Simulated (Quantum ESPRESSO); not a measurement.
# Tuning the work function of Hf(0001), part 3 of 14

Which overlayers raise and which lower the work function of Hf(0001), and does electronegativity predict it?

Quantum ESPRESSO 7.5; plane-wave DFT, PBE, GBRV ultrasoft pseudopotentials.

So far. Step 2 (Relaxing the ions, clean face, with nosym = False): The message: “checkallsym (1): some of the original symmetry operations not satisfied”. The slab starts symmetric, and holding atoms on one side alone breaks that symmetry at the first step; without symmetry the check falls away, at the price of more k points. Step 3 (Relaxing the ions, clean face): The relaxation lowers the energy by 17 meV an atom. On the free atoms the largest force ends at 0.015 eV/Å.

### 4. Self-consistent run, clean face

The effective screening medium with bc1 puts vacuum on both sides and removes the images along the normal. The slab must sit about z = 0, symmetry is kept, and the .esm1 file holds the planar potential.

clean.esm.in reads:

```
&control
  prefix = 'clean.esm'
  outdir = './out'
  pseudo_dir = './pseudo'
  calculation = 'scf'
  tprnfor = .true.
/
&system
  ibrav = 0
  nat = 4
  ntyp = 1
  ecutwfc = 40
  ecutrho = 200
  occupations = 'smearing'
  smearing = 'mv'
  degauss = 0.02
  assume_isolated = 'esm'
  esm_bc = 'bc1'
/
&electrons
  conv_thr = 1e-07
  mixing_beta = 0.4
  electron_maxstep = 120
  mixing_mode = 'local-TF'
/
ATOMIC_SPECIES
  Hf  178.4900  hf_pbe_v1.uspp.F.UPF
CELL_PARAMETERS angstrom
  3.20000000000000 0.00000000000000 0.00000000000000
  1.60000000000000 2.77128129211020 0.00000000000000
  0.00000000000000 0.00000000000000 23.59360000000000
ATOMIC_POSITIONS crystal
  Hf  0.666666666700 0.666666666700 -0.160029256850
  Hf  0.000000000000 0.000000000000 -0.052745925750
  Hf  0.666666673000 0.666666725900 0.059372849150
  Hf  0.000000050300 0.000000007000 0.160029256850
K_POINTS automatic
  12 12 1 0 0 0
```

On the command line:

```
> OMP_NUM_THREADS=1 mpirun -n 4 pw.x -nk 4 -in clean.esm.in > clean.esm.out
```

The log of the run:

```text
[banner, memory and clock lines left out]
Program PWSCF v.7.5 starts
[citation notice left out]

[...]
Message from routine setup:
[...]
bravais-lattice index     =            0
     lattice parameter (alat)  =       6.0471  a.u.
     unit-cell volume          =    1411.9568 (a.u.)^3
     number of atoms/cell      =            4
     number of atomic types    =            1
     number of electrons       =        48.00
     number of Kohn-Sham states=           29
     kinetic-energy cutoff     =      40.0000  Ry
     charge density cutoff     =     200.0000  Ry
     scf convergence threshold =      1.0E-07
     mixing beta               =       0.4000
     number of iterations used =            8  local-TF  mixing
     Exchange-correlation= SLA  PW   PBE  PBE
                           (   1   4   3   4   0   0   0)

     Effective Screening Medium Method
     Boundary Conditions: Vacuum-Slab-Vacuum
     total charge in unit cell        =   0.0000
     grid points for fit at edges     =        4

[...]
PseudoPot. # 1 for Hf read from file:
     ./pseudo/hf_pbe_v1.uspp.F.UPF
     Pseudo is Ultrasoft + core correction, Zval = 12.0
     Generated by new atomic code, or converted to UPF format
     Using radial grid of  921 points,  8 beta functions with:
                l(1) =   0
                l(2) =   0
                l(3) =   0
                l(4) =   1
                l(5) =   1
                l(6) =   2
                l(7) =   2
                l(8) =   3
     Q(r) pseudized with  6 coefficients,  rinner =    1.200   1.200   1.200
                                                       1.200   1.200   1.200
                                                       1.200

     atomic species   valence    mass     pseudopotential
     Hf               12.00   178.49000     Hf( 1.00)

      6 Sym. Ops. (no inversion) found

[...]
number of k points=    19  Marzari-Vanderbilt smearing, width (Ry)=  0.0200
[...]
Dense  grid:    67491 G-vectors     FFT dimensions: (  27,  27, 216)

     Smooth grid:    48227 G-vectors     FFT dimensions: (  25,  25, 180)

     Check: negative core charge=   -0.000018

     Initial potential from superposition of free atoms

     starting charge      40.0000, renormalised to      48.0000

     negative rho (up, down):  5.153E-01 0.000E+00
     Starting wfcs are   52 randomized atomic wfcs

     per-process dynamical memory:    60.0 Mb

     Self-consistent Calculation

     iteration #  1     ecut=    40.00 Ry     beta= 0.40
     Davidson diagonalization with overlap
     ethr =  1.00E-02,  avg # of iterations =  3.5

     negative rho (up, down):  5.253E-01 0.000E+00

     total energy              =    -638.40348661 Ry
     estimated scf accuracy    <      11.47172490 Ry

     iteration #  2     ecut=    40.00 Ry     beta= 0.40
[...]
negative rho (up, down):  6.197E-01 0.000E+00

[...]
total energy              =    -634.21642907 Ry
     estimated scf accuracy    <       6.79903391 Ry

     iteration #  3     ecut=    40.00 Ry     beta= 0.40
[...]
negative rho (up, down):  6.125E-01 0.000E+00

[...]
total energy              =    -635.42016733 Ry
     estimated scf accuracy    <       1.24180385 Ry

     iteration #  4     ecut=    40.00 Ry     beta= 0.40
[...]
c_bands:  3 eigenvalues not converged
     c_bands:  3 eigenvalues not converged
[...]
negative rho (up, down):  6.293E-01 0.000E+00

[...]
total energy              =    -635.52285969 Ry
     estimated scf accuracy    <       0.34999369 Ry

     iteration #  5     ecut=    40.00 Ry     beta= 0.40
[...]
c_bands:  3 eigenvalues not converged
     c_bands:  3 eigenvalues not converged
[...]
negative rho (up, down):  6.457E-01 0.000E+00

[...]
total energy              =    -635.91919086 Ry
     estimated scf accuracy    <       1.67592137 Ry

     iteration #  6     ecut=    40.00 Ry     beta= 0.40
[...]
c_bands:  2 eigenvalues not converged
[...]
negative rho (up, down):  6.302E-01 0.000E+00

[...]
total energy              =    -636.02349898 Ry
     estimated scf accuracy    <       9.98456200 Ry

[...]
iteration # 74     ecut=    40.00 Ry     beta= 0.40
[...]
c_bands:  1 eigenvalues not converged
     c_bands:  2 eigenvalues not converged
     c_bands:  1 eigenvalues not converged
[...]
negative rho (up, down):  4.462E-01 0.000E+00

[...]
total energy              =    -635.71331859 Ry
     estimated scf accuracy    <       0.00000490 Ry

     iteration # 75     ecut=    40.00 Ry     beta= 0.40
[...]
c_bands:  1 eigenvalues not converged
[...]
negative rho (up, down):  4.461E-01 0.000E+00

[...]
total energy              =    -635.71337174 Ry
     estimated scf accuracy    <       0.00000039 Ry

     iteration # 76     ecut=    40.00 Ry     beta= 0.40
[...]
c_bands:  2 eigenvalues not converged
     c_bands:  3 eigenvalues not converged
     c_bands:  1 eigenvalues not converged
[...]
negative rho (up, down):  4.461E-01 0.000E+00

[...]
total energy              =    -635.71334192 Ry
     estimated scf accuracy    <       0.00000056 Ry

     iteration # 77     ecut=    40.00 Ry     beta= 0.40
[...]
c_bands:  1 eigenvalues not converged
     c_bands:  1 eigenvalues not converged
[...]
negative rho (up, down):  4.461E-01 0.000E+00

[...]
End of self-consistent calculation

          k = 0.0000 0.0000 0.0000 (  5945 PWs)   bands (ev):

   -66.6728 -66.5394 -66.2699 -66.1403 -35.5081 -35.4359 -34.9882 -34.9882
   -34.9652 -34.8831 -34.8831 -34.6414 -34.6357 -34.6357 -34.5167 -34.5167
   -11.3266 -10.3838  -9.0899  -8.2741  -4.7130  -4.4461  -4.0406  -3.7153
    -3.3566  -3.3554  -3.2501  -3.2358  -3.0768

          k = 0.0000 0.0962 0.0000 (  5983 PWs)   bands (ev):

   -66.6704 -66.5369 -66.2675 -66.1382 -35.4975 -35.4284 -35.0369 -34.9973
   -34.9679 -34.9140 -34.8929 -34.6795 -34.6448 -34.6324 -34.5510 -34.5244
   -11.1218 -10.1837  -8.8897  -8.0634  -4.7928  -4.4959  -4.1931  -3.8337
    -3.5447  -3.5203  -3.2002  -3.1962  -2.9353

[...]
the Fermi energy is    -4.4352 ev

!    total energy              =    -635.71334618 Ry
     estimated scf accuracy    <       0.00000004 Ry
     smearing contrib. (-TS)   =      -0.00258301 Ry
     internal energy E=F+TS    =    -635.71076317 Ry

     The total energy is F=E-TS. E is the sum of the following terms:
     one-electron contribution =    5636.68792600 Ry
     hartree contribution      =   -2835.15718973 Ry
     xc contribution           =    -302.65117837 Ry
     ewald contribution        =   -3134.59032107 Ry

     convergence has been achieved in  77 iterations

     negative rho (up, down):  4.461E-01 0.000E+00

     Forces acting on atoms (cartesian axes, Ry/au):

     atom    1 type  1   force =     0.00000000    0.00000000    0.02628464
     atom    2 type  1   force =     0.00000000    0.00000000   -0.02679282
     atom    3 type  1   force =     0.00000000    0.00000000    0.00093811
     atom    4 type  1   force =     0.00000000    0.00000000    0.00035040

     Total force =     0.037547     Total SCF correction =     0.001103

[...]
```

The job ended after 2.8 min (4 MPI ranks of Arm Neoverse V1, shared host; peak memory 0.77 GiB).

This step gave:

```
free energy                                                    : -8649.3207 eV
Fermi energy                                                   : -4.435 eV
vacuum line at the lower end of the cell, over the Fermi level : 4.453 eV
vacuum line at the upper end of the cell, over the Fermi level : 4.417 eV
```

The potential energy, planar mean oscillates, so the rows of the table below give means over windows of 1 Å about each position, cut where the curve ends. Its maxima inside the range that stand out by 2 % of the span (Å: eV): -2.5: -0.441, 0.1: -0.0468, 2.6: -1.49. Its minima: -4.2: -7.83, -1.0: -7.48, 1.1: -7.44, 4.2: -7.78.

Electrostatic potential energy of an electron; zero at the Fermi level. Table of potential energy, planar mean by z; means over each step:

z (Å), potential energy, planar mean (eV) and a bar from the least value:
```
      -11       4.45 ##############################
      -10       4.45 ##############################
       -9       4.45 ##############################
       -8       4.44 ##############################
       -7       4.37 ##############################
       -6       3.80 ############################
       -5      -0.27 ##################
       -4      -7.30 
       -3      -4.06 ########
       -2      -4.14 ########
       -1      -6.90 #
        0      -1.43 ###############
        1      -6.29 ###
        2      -5.28 #####
        3      -4.35 ########
        4      -7.24 
        5      -0.28 ##################
        6       3.77 ############################
        7       4.34 ##############################
        8       4.41 ##############################
        9       4.42 ##############################
       10       4.42 ##############################
       11       4.42 ##############################
```

The vacuum levels are read from the outermost 0.7 Å of the cell on either side.

The run needed 77 iterations to bring the estimated error under 1e-07 Ry; the largest force on any atom, held or free, is 0.69 eV/Å.

Inside the slab this potential holds the local part of the pseudopotentials, which can be repulsive at the nuclei; only its value in the vacuum has a meaning of its own.

### 5. Projected density of states, clean face

Projections on atomic orbitals tell which layers and orbitals hold the states near the zero of energy.

clean.pdos.in reads:

```
&projwfc
  prefix = 'clean.esm'
  outdir = './out'
  filpdos = 'clean.pdos'
  Emin = -12.435
  Emax = -0.435
  DeltaE = 0.1
  ngauss = 0
  degauss = 0.01
/
```

On the command line:

```
> OMP_NUM_THREADS=1 mpirun -n 4 projwfc.x -in clean.pdos.in > clean.pdos.out
```

The log of the run:

```text
[banner, memory and clock lines left out]
Program PROJWFC v.7.5 starts

          URL

     ./out/clean.esm.save/

     IMPORTANT: XC functional enforced from input :
     Exchange-correlation= PBE
                           (   1   4   3   4   0   0   0)
     Any further DFT definition will be discarded
     Please, verify this is what you really want

     Check: negative core charge=   -0.000018

     negative rho (up, down):  4.461E-01 0.000E+00

     Gaussian broadening (read from input): ngauss,degauss=   0    0.010000

     Calling projwave ....
     one sub-group per band group will be used

     linear algebra parallelized on   4 procs

  Problem Sizes
  natomwfc =           52
  nx       =           26
  nbnd     =           29
  nkstot   =           19
  npwx     =         1587
  nkb      =          104

     Atomic states used for projection
     (read from pseudopotential files):

     state #   1: atom   1 (Hf ), wfc  1 (l=0 m= 1)
     state #   2: atom   1 (Hf ), wfc  2 (l=1 m= 1)
     state #   3: atom   1 (Hf ), wfc  2 (l=1 m= 2)
     state #   4: atom   1 (Hf ), wfc  2 (l=1 m= 3)
     state #   5: atom   1 (Hf ), wfc  3 (l=0 m= 1)
     state #   6: atom   1 (Hf ), wfc  4 (l=1 m= 1)
     state #   7: atom   1 (Hf ), wfc  4 (l=1 m= 2)
     state #   8: atom   1 (Hf ), wfc  4 (l=1 m= 3)
     state #   9: atom   1 (Hf ), wfc  5 (l=2 m= 1)
     state #  10: atom   1 (Hf ), wfc  5 (l=2 m= 2)
     state #  11: atom   1 (Hf ), wfc  5 (l=2 m= 3)
     state #  12: atom   1 (Hf ), wfc  5 (l=2 m= 4)
     state #  13: atom   1 (Hf ), wfc  5 (l=2 m= 5)
     state #  14: atom   2 (Hf ), wfc  1 (l=0 m= 1)
     state #  15: atom   2 (Hf ), wfc  2 (l=1 m= 1)
     state #  16: atom   2 (Hf ), wfc  2 (l=1 m= 2)
     state #  17: atom   2 (Hf ), wfc  2 (l=1 m= 3)
     state #  18: atom   2 (Hf ), wfc  3 (l=0 m= 1)
     state #  19: atom   2 (Hf ), wfc  4 (l=1 m= 1)
     state #  20: atom   2 (Hf ), wfc  4 (l=1 m= 2)
     state #  21: atom   2 (Hf ), wfc  4 (l=1 m= 3)
     state #  22: atom   2 (Hf ), wfc  5 (l=2 m= 1)
     state #  23: atom   2 (Hf ), wfc  5 (l=2 m= 2)
     state #  24: atom   2 (Hf ), wfc  5 (l=2 m= 3)
     state #  25: atom   2 (Hf ), wfc  5 (l=2 m= 4)
     state #  26: atom   2 (Hf ), wfc  5 (l=2 m= 5)
     state #  27: atom   3 (Hf ), wfc  1 (l=0 m= 1)
     state #  28: atom   3 (Hf ), wfc  2 (l=1 m= 1)
     state #  29: atom   3 (Hf ), wfc  2 (l=1 m= 2)
     state #  30: atom   3 (Hf ), wfc  2 (l=1 m= 3)
     state #  31: atom   3 (Hf ), wfc  3 (l=0 m= 1)
     state #  32: atom   3 (Hf ), wfc  4 (l=1 m= 1)
     state #  33: atom   3 (Hf ), wfc  4 (l=1 m= 2)
     state #  34: atom   3 (Hf ), wfc  4 (l=1 m= 3)
     state #  35: atom   3 (Hf ), wfc  5 (l=2 m= 1)
     state #  36: atom   3 (Hf ), wfc  5 (l=2 m= 2)
     state #  37: atom   3 (Hf ), wfc  5 (l=2 m= 3)
     state #  38: atom   3 (Hf ), wfc  5 (l=2 m= 4)
     state #  39: atom   3 (Hf ), wfc  5 (l=2 m= 5)
     state #  40: atom   4 (Hf ), wfc  1 (l=0 m= 1)
     state #  41: atom   4 (Hf ), wfc  2 (l=1 m= 1)
     state #  42: atom   4 (Hf ), wfc  2 (l=1 m= 2)
     state #  43: atom   4 (Hf ), wfc  2 (l=1 m= 3)
     state #  44: atom   4 (Hf ), wfc  3 (l=0 m= 1)
     state #  45: atom   4 (Hf ), wfc  4 (l=1 m= 1)
     state #  46: atom   4 (Hf ), wfc  4 (l=1 m= 2)
     state #  47: atom   4 (Hf ), wfc  4 (l=1 m= 3)
     state #  48: atom   4 (Hf ), wfc  5 (l=2 m= 1)
     state #  49: atom   4 (Hf ), wfc  5 (l=2 m= 2)
     state #  50: atom   4 (Hf ), wfc  5 (l=2 m= 3)
     state #  51: atom   4 (Hf ), wfc  5 (l=2 m= 4)
     state #  52: atom   4 (Hf ), wfc  5 (l=2 m= 5)

[... projections of each state ...]
Lowdin Charges:

     Atom #   1: total charge =  11.9501, s =  2.6319,
     Atom #   1: total charge =  11.9501, p =  6.9910, pz=  2.3366, px=  2.3272, py=  2.3272,
     Atom #   1: total charge =  11.9501, d =  2.3272, dz2=  0.4006, dxz=  0.4500, dyz=  0.4500, dx2-y2=  0.5133, dxy=  0.5133,
     Atom #   2: total charge =  12.0000, s =  2.5283,
     Atom #   2: total charge =  12.0000, p =  7.1091, pz=  2.3549, px=  2.3771, py=  2.3771,
     Atom #   2: total charge =  12.0000, d =  2.3626, dz2=  0.5174, dxz=  0.4273, dyz=  0.4273, dx2-y2=  0.4953, dxy=  0.4953,
     Atom #   3: total charge =  12.0116, s =  2.5122,
     Atom #   3: total charge =  12.0116, p =  7.0954, pz=  2.3452, px=  2.3751, py=  2.3751,
     Atom #   3: total charge =  12.0116, d =  2.4041, dz2=  0.5330, dxz=  0.4435, dyz=  0.4435, dx2-y2=  0.4921, dxy=  0.4921,
     Atom #   4: total charge =  11.9462, s =  2.6145,
     Atom #   4: total charge =  11.9462, p =  6.9559, pz=  2.3148, px=  2.3206, py=  2.3206,
     Atom #   4: total charge =  11.9462, d =  2.3758, dz2=  0.4443, dxz=  0.4525, dyz=  0.4525, dx2-y2=  0.5132, dxy=  0.5132,
     Spilling Parameter:   0.0019

Note: The following floating-point exceptions are signalling: IEEE_DIVIDE_BY_ZERO IEEE_UNDERFLOW_FLAG
Note: The following floating-point exceptions are signalling: IEEE_DIVIDE_BY_ZERO IEEE_UNDERFLOW_FLAG
Note: The following floating-point exceptions are signalling: IEEE_DIVIDE_BY_ZERO IEEE_UNDERFLOW_FLAG
Note: The following floating-point exceptions are signalling: IEEE_DIVIDE_BY_ZERO IEEE_UNDERFLOW_FLAG
```

It took 1.3 s on 4 MPI ranks; peak memory 0.14 GiB; 5.2 s of CPU time.

Read from the output:

```
spilling of the projection : 0.0019
```

Projected DOS an atom over height of the atomic layer and energy from the Fermi level. Columns are the atomic layers from the bottom up.

Values in states/eV, 22 rows by 4 columns, each cell a mean:
```
2.14 1.51 1.13 1.75
2.14 0.96 0.79 1.84
1.66 0.87 0.80 1.54
1.20 1.11 0.89 1.12
1.46 1.92 1.98 1.55
0.96 0.84 0.98 0.97
0.53 0.58 0.57 0.50
0.73 0.91 0.94 0.73
0.83 0.81 0.84 0.87
0.55 0.76 0.81 0.64
0.42 0.49 0.51 0.44
0.43 0.53 0.54 0.44
0.16 0.16 0.15 0.16
0.28 0.33 0.33 0.28
0.08 0.09 0.08 0.08
0.15 0.20 0.21 0.15
0.09 0.09 0.09 0.08
0.06 0.11 0.12 0.07
0.03 0.07 0.07 0.04
0.01 0.01 0.01 0.01
0.00 0.00 0.00 0.00
0.00 0.00 0.00 0.00
```
Columns: height of the atomic layer (Å) from -3.78 to 3.78 (not evenly spaced); rows upwards: energy from the Fermi level (eV) from -8.00 to 0.700.

The atomic orbitals miss 0.2 % of the occupied states; for empty states the projections can miss much more.

[end of part 3 of 14]

[Logs are printed without paths, hosts, clocks, repeated set-up lines and the standing remarks that a program may print on its own settings, such as how far it seeks lower states.]

[Hosts, paths, dates, database ids (printed as entryN), source tags and the programs' standing remarks are cut or masked in the printed files.]

[Maps of the electrostatic potential energy from the unnamed code leave out the sawtooth potential of an applied field or a dipole correction, so their vacuum need not be flat; planar profiles and work functions include it.]
